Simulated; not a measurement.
## Localised basis functions on diamond-structure Si, size series (64 atoms)

Wanted: errors and times of a linear-scaling basis for diamond-structure Si, size series (64 atoms). A setting counts as converged where the r.m.s. difference of forces stays under 1 % of the r.m.s. force.

Program: an electronic-structure code. Level of theory: Kohn-Sham DFT, PBE, PAW (set soft_2), plane waves. Results are calculated unless marked as measured.

This is a report of a sequence of runs, with most program output left out.

## 1. Set-up

The cell holds 64 atoms: 64 Si. Its edges and angles: a = 10.862 Å, b = 10.862 Å, c = 10.862 Å, α = 90.0°, β = 90.0°, γ = 90.0°. It derives from Si (diamond-structure), repeated 2×2×2. Diamond-structure Si (a = 5.431 Å), 2 x 2 x 2 conventional cells; every coordinate displaced by a Gaussian of 0.05 Å.

What the set-up can't give: Sampling is at Γ alone, for a cell whose shortest periodic width is 11 Å.

## 2. Plane-wave single point

The first run uses the default basis; a harder plane-wave run follows as the reference for the support functions.

File input.yaml:

```yaml
crystal:
  lattice:
    - [10.862, 0.0, 0.0]
    - [0.0, 10.862, 0.0]
    - [0.0, 0.0, 10.862]
  atoms:
    - { symbol: Si, position: [0.99533, 0.99994, 0.99277] }
    - { symbol: Si, position: [0.12696, 0.12429, 0.1264] }
    - { symbol: Si, position: [0.99322, 0.24961, 0.25257] }
    - { symbol: Si, position: [0.1252, 0.36758, 0.38281] }
    - { symbol: Si, position: [0.2477, 0.00456, 0.24686] }
    - { symbol: Si, position: [0.38095, 0.12813, 0.37958] }
    - { symbol: Si, position: [0.25606, 0.25274, 0.9991] }
    - { symbol: Si, position: [0.37749, 0.37047, 0.12687] }
[... 52 atom lines left out ...]
    - { symbol: Si, position: [0.74857, 0.49777, 0.76058] }
    - { symbol: Si, position: [0.87151, 0.62143, 0.87622] }
    - { symbol: Si, position: [0.74355, 0.75373, 0.50401] }
    - { symbol: Si, position: [0.87111, 0.87543, 0.61925] }
kpoints:
  mp_grid: { grid: [1, 1, 1] }
hamiltonian:
  xc: pbe
scf:
  occupations: { method: fixed }
output:
  forces: true
  stress: true
  populations: true
  dos:
    method: { smearing: { sigma: 0.15 } }
    de: 0.1
    projected: { site_lists: { Si: [Si] } }
  eigenvalues: true
  write_density: true
  write_potential: true
  volumetric_format: npy
  elf: true
```

The run is started by

```console
$ dft run input.yaml --threads 4 --pin off --max-ram 8192MiB --backend cpu --events-out ev --progress --plain --runs-dir out
```

Wall time 8.3 s (4 threads of Arm Neoverse V2, shared host); peak memory 1 GiB.

Numbers from this run:

| Property | Result |
| --- | --- |
| free energy | -40681.7575 eV |
| free energy per atom | -635.6525 eV/atom |
| SCF cycles | 7 |
| pressure | 3.438 GPa |
| r.m.s. force component | 0.8084 eV/Å |
| longest force | 3.326 eV/Å |
| Fermi energy | 6.396 eV |
| gap (highest filled to lowest empty level) | 0.4435 eV |
| spilling of the projection | 0.009334 |

The r.m.s. force component of 0.81 eV/Å sets the scale for the differences below.

## 3. Plane waves at 750 eV (750 eV)

A harder cutoff gives the support functions a reference with less basis error.

input.yaml, the sections that differ from step 2:

```yaml
output:
  forces: true
  eigenvalues: true
basis:
  ecutwfc: "750 eV"
# crystal, kpoints, hamiltonian, scf: as in step 2
```

Run time: 9 s. Hardware: 4 threads; peak memory 2 GiB.

Forces differ from the reference by 0.042 meV/Å r.m.s., 0.0052 % of their size, well within a tolerance of 1 %; the energy by -0.26 meV/atom.

## 4. Support functions medium

The cell is solved in localised support functions. Besides, the program derives a nominal cutoff of 420 eV for this run, against the reference's 750.

This step: Kohn-Sham DFT, PBE, PAW (set soft_2), localised support functions (medium).

input.yaml, the sections that differ from step 3:

```yaml
scf:
  occupations: { method: fixed }
  eigensolver: { kind: { support_functions: { accuracy: medium } } }
  max_iter: 150
# crystal, kpoints, hamiltonian, output: as in step 3
# basis: removed
```

Wall time 27 s (4 threads); peak memory 1.9 GiB; 1.8 min of CPU time.

The program notes that the band table was not solved further than the SCF left it and it switched symmetry off.

Keys that differ from the reference: basis.ecutwfc removed, support_functions.accuracy = "medium" and scf.max_iter = 150.

Forces differ from the reference by 0.094 meV/Å r.m.s., 0.012 % of their size, well within a tolerance of 1 %. It took 3.0 times the reference's time (shared host, so rough). The two runs also began from different starting densities, which bears on cycles and time.

## 5. Support functions low

This step: Kohn-Sham DFT, PBE, PAW (set soft_2), localised support functions (low).

input.yaml, the sections that differ from step 4:

```yaml
scf:
  occupations: { method: fixed }
  eigensolver: { kind: { support_functions: { accuracy: low } } }
  max_iter: 150
# crystal, kpoints, hamiltonian, output: as in step 4
```

Wall time 25 s (4 threads); peak memory 1.9 GiB.

Keys that differ from the reference: basis.ecutwfc removed, support_functions.accuracy = "low" and scf.max_iter = 150.

Forces differ from the reference by 0.12 meV/Å r.m.s., 0.014 % of their size, well within a tolerance of 1 %. It took 2.7 times the reference's time (shared host, so rough). The two runs also began from different starting densities, which bears on cycles and time.

## 6. Support functions high

With localised support functions most steps grow linearly with size, though the diagonalisation grows faster unless the density matrix is cut; this run measures error and cost at this size. Besides, the program derives a nominal cutoff of 420 eV for this run, against the reference's 750.

This step: Kohn-Sham DFT, PBE, PAW (set soft_2), localised support functions (high).

input.yaml, the sections that differ from step 5:

```yaml
scf:
  occupations: { method: fixed }
  eigensolver: { kind: { support_functions: { accuracy: high } } }
  max_iter: 150
# crystal, kpoints, hamiltonian, output: as in step 5
```

It took 78 s on 4 threads; peak memory 3.4 GiB; 5.1 min of CPU time.

Keys that differ from the reference: basis.ecutwfc removed, support_functions.accuracy = "high" and scf.max_iter = 150.

Forces differ from the reference by 0.013 meV/Å r.m.s., 0.0015 % of their size, well within a tolerance of 1 %. It took 8.7 times the reference's time (shared host, so rough). The two runs also began from different starting densities, which bears on cycles and time.

## 7. Support functions medium, radius 3.94 Å

The radius confines each support function; a larger one gives more freedom and more work per atom. Besides, the program derives a nominal cutoff of 420 eV for this run, against the reference's 750.

This step: Kohn-Sham DFT, PBE, PAW (set soft_2), localised support functions (medium).

input.yaml, the sections that differ from step 6:

```yaml
scf:
  occupations: { method: fixed }
  eigensolver: { kind: { support_functions: { accuracy: medium, radius: 3.94 } } }
  max_iter: 150
# crystal, kpoints, hamiltonian, output: as in step 6
```

It took 24 s on 4 threads; peak memory 1.8 GiB; 93 s of CPU time.

Keys that differ from the reference: basis.ecutwfc removed, support_functions.accuracy = "medium", support_functions.radius = 3.94 and scf.max_iter = 150.

Forces differ from the reference by 0.20 meV/Å r.m.s., 0.025 % of their size, well within a tolerance of 1 %. It took 2.7 times the reference's time (shared host, so rough). The two runs also began from different starting densities, which bears on cycles and time.

## 8. Support functions medium, radius 4.26 Å

input.yaml, the sections that differ from step 7:

```yaml
scf:
  occupations: { method: fixed }
  eigensolver: { kind: { support_functions: { accuracy: medium, radius: 4.26 } } }
  max_iter: 150
# crystal, kpoints, hamiltonian, output: as in step 7
```

Elapsed: 31 s, on 4 threads; peak memory 2.1 GiB.

Keys that differ from the reference: basis.ecutwfc removed, support_functions.accuracy = "medium", support_functions.radius = 4.26 and scf.max_iter = 150.

Forces differ from the reference by 0.051 meV/Å r.m.s., 0.0064 % of their size, well within a tolerance of 1 %. It took 3.5 times the reference's time (shared host, so rough). The two runs also began from different starting densities, which bears on cycles and time.

## 9. Support functions medium, radius 4.55 Å

input.yaml, the sections that differ from step 8:

```yaml
scf:
  occupations: { method: fixed }
  eigensolver: { kind: { support_functions: { accuracy: medium, radius: 4.55 } } }
  max_iter: 150
# crystal, kpoints, hamiltonian, output: as in step 8
```

Run time: 35 s. Hardware: 4 threads; peak memory 2.3 GiB.

Keys that differ from the reference: basis.ecutwfc removed, support_functions.accuracy = "medium", support_functions.radius = 4.55 and scf.max_iter = 150.

Forces differ from the reference by 0.045 meV/Å r.m.s., 0.0056 % of their size, well within a tolerance of 1 %. It took 3.9 times the reference's time (shared host, so rough). The two runs also began from different starting densities, which bears on cycles and time.

## 10. Support functions medium, radius 4.87 Å

input.yaml, the sections that differ from step 9:

```yaml
scf:
  occupations: { method: fixed }
  eigensolver: { kind: { support_functions: { accuracy: medium, radius: 4.87 } } }
  max_iter: 150
# crystal, kpoints, hamiltonian, output: as in step 9
```

Wall time 44 s (4 threads); peak memory 2.6 GiB; 2.9 min of CPU time.

Keys that differ from the reference: basis.ecutwfc removed, support_functions.accuracy = "medium", support_functions.radius = 4.87 and scf.max_iter = 150.

Forces differ from the reference by 0.045 meV/Å r.m.s., 0.0056 % of their size, well within a tolerance of 1 %. It took 4.8 times the reference's time (shared host, so rough). The two runs also began from different starting densities, which bears on cycles and time.

## 11. Support functions medium, radius 5.48 Å

input.yaml, the sections that differ from step 10:

```yaml
scf:
  occupations: { method: fixed }
  eigensolver: { kind: { support_functions: { accuracy: medium, radius: 5.48 } } }
  max_iter: 150
# crystal, kpoints, hamiltonian, output: as in step 10
```

Run time: 72 s. Hardware: 4 threads; peak memory 3.4 GiB.

Keys that differ from the reference: basis.ecutwfc removed, support_functions.accuracy = "medium", support_functions.radius = 5.48 and scf.max_iter = 150.

Forces differ from the reference by 0.051 meV/Å r.m.s., 0.0063 % of their size, well within a tolerance of 1 %. It took 8.0 times the reference's time (shared host, so rough). The two runs also began from different starting densities, which bears on cycles and time.

## 12. Support functions medium, radius 6.09 Å

input.yaml, the sections that differ from step 11:

```yaml
scf:
  occupations: { method: fixed }
  eigensolver: { kind: { support_functions: { accuracy: medium, radius: 6.09 } } }
  max_iter: 150
# crystal, kpoints, hamiltonian, output: as in step 11
```

The job ended after 2 min (4 threads; peak memory 4.3 GiB; 7.7 min of CPU time).

Keys that differ from the reference: basis.ecutwfc removed, support_functions.accuracy = "medium", support_functions.radius = 6.09 and scf.max_iter = 150.

Forces differ from the reference by 0.043 meV/Å r.m.s., 0.0053 % of their size, well within a tolerance of 1 %. It took 13 times the reference's time (shared host, so rough). The two runs also began from different starting densities, which bears on cycles and time.

## 13. Support functions medium, radius 3.45 Å

The radius confines each support function; a larger one gives more freedom and more work per atom.

input.yaml, the sections that differ from step 12:

```yaml
scf:
  occupations: { method: fixed }
  eigensolver: { kind: { support_functions: { accuracy: medium, radius: 3.45 } } }
  max_iter: 150
# crystal, kpoints, hamiltonian, output: as in step 12
```

Wall time 0.42 s (4 threads); peak memory 0.19 GiB.

The program refuses radii under 3.86 Å for these atoms at this level.

## 14. A run with a doubtful setting

The input is spoilt on purpose; the run shows how that looks.

This step: Kohn-Sham DFT, PBE, PAW (set soft_2), plane waves.

input.yaml, the sections that differ from step 13:

```yaml
scf:
  occupations: { method: fixed }
  max_iter: 60
output:
  forces: true
basis:
  ecutwfc: "120 eV"
# crystal, kpoints, hamiltonian: as in step 13
```

The job ended after 0.99 s (4 threads; peak memory 0.37 GiB; 3.4 s of CPU time).

The program notes that the cutoff lies under the one recommended for these potentials.

The SCF closed, but on a changed input, so its numbers are not taken as the system's.

The fault in the input: a cutoff far too low (basis.ecutwfc = "120 eV"). The fix is to take out basis.ecutwfc.

How far it lies from the reference, the plane-wave single point:

```
r.m.s. difference of force components : 15 meV/Å
longest difference of force vectors   : 49.37 meV/Å
force difference over r.m.s. force    : 1.855 %
```

## 15. Cost against change

Differences are against the plane-wave reference (Kohn-Sham DFT, PBE, PAW (set soft_2), plane waves), whose r.m.s. force component is 0.808 eV/Å. Energies are set beside the reference only for runs with its functional, potentials and electron count. Times are for 4 threads of Arm Neoverse V2, shared host. The reference's time includes the DOS, ELF, the stress and grids, which some other runs skip.

```
                           run  Δ force, r.m.s. (meV/Å)  share of r.m.s. force (%)  Δ energy (meV/atom)  Δ gap (eV)  cycles   time  host memory (GiB)
                     reference                        -                          -                    -           -       7  8.3 s                1.0
plane waves at 750 eV (750 eV)                    0.042                     0.0052               -0.256      1.0e-4       7    9 s                2.0
```

## 16. Cost against change

Each row is set against the run with plane waves at 750 eV (Kohn-Sham DFT, PBE, PAW (set soft_2), plane waves; r.m.s. force component 0.808 eV/Å). Energies are set beside the reference only for runs with its functional, potentials and electron count. Times are for 4 threads of Arm Neoverse V2, shared host.

| run | Δ force, r.m.s. (meV/Å) | share of r.m.s. force (%) | Δ energy (meV/atom) | Δ gap (eV) | cycles | time | host memory (GiB) |
| --- | --- | --- | --- | --- | --- | --- | --- |
| reference | - | - | - | - | 7 | 9 s | 2.0 |
| support functions medium | 0.094 | 0.0116 | -0.0033 | 0 | 9 | 27 s | 1.9 |
| support functions low | 0.116 | 0.0143 | -0.0033 | 1.0e-4 | 8 | 25 s | 1.9 |
| support functions high | 0.013 | 0.0015 | -0.0497 | 1.0e-4 | 11 | 78 s | 3.4 |
| support functions medium, radius 3.94 Å | 0.199 | 0.0247 | -0.0033 | -1.0e-4 | 9 | 24 s | 1.8 |
| support functions medium, radius 4.26 Å | 0.051 | 0.0064 | -0.0033 | 0 | 9 | 31 s | 2.1 |
| support functions medium, radius 4.55 Å | 0.045 | 0.0056 | -0.0033 | 0 | 9 | 35 s | 2.3 |
| support functions medium, radius 4.87 Å | 0.045 | 0.0056 | -0.0033 | 0 | 9 | 44 s | 2.6 |
| support functions medium, radius 5.48 Å | 0.051 | 0.0063 | -0.0033 | 0 | 9 | 72 s | 3.4 |
| support functions medium, radius 6.09 Å | 0.043 | 0.0053 | -0.0033 | 0 | 9 | 2 min | 4.3 |

[end of part 1 of 2]

[Logs are printed without paths, hosts, clocks, repeated set-up lines and the standing remarks that a program may print on its own settings, such as how far it seeks lower states.]

[Hosts, paths, dates, database ids (printed as entryN), source tags and the programs' standing remarks are cut or masked in the printed files.]
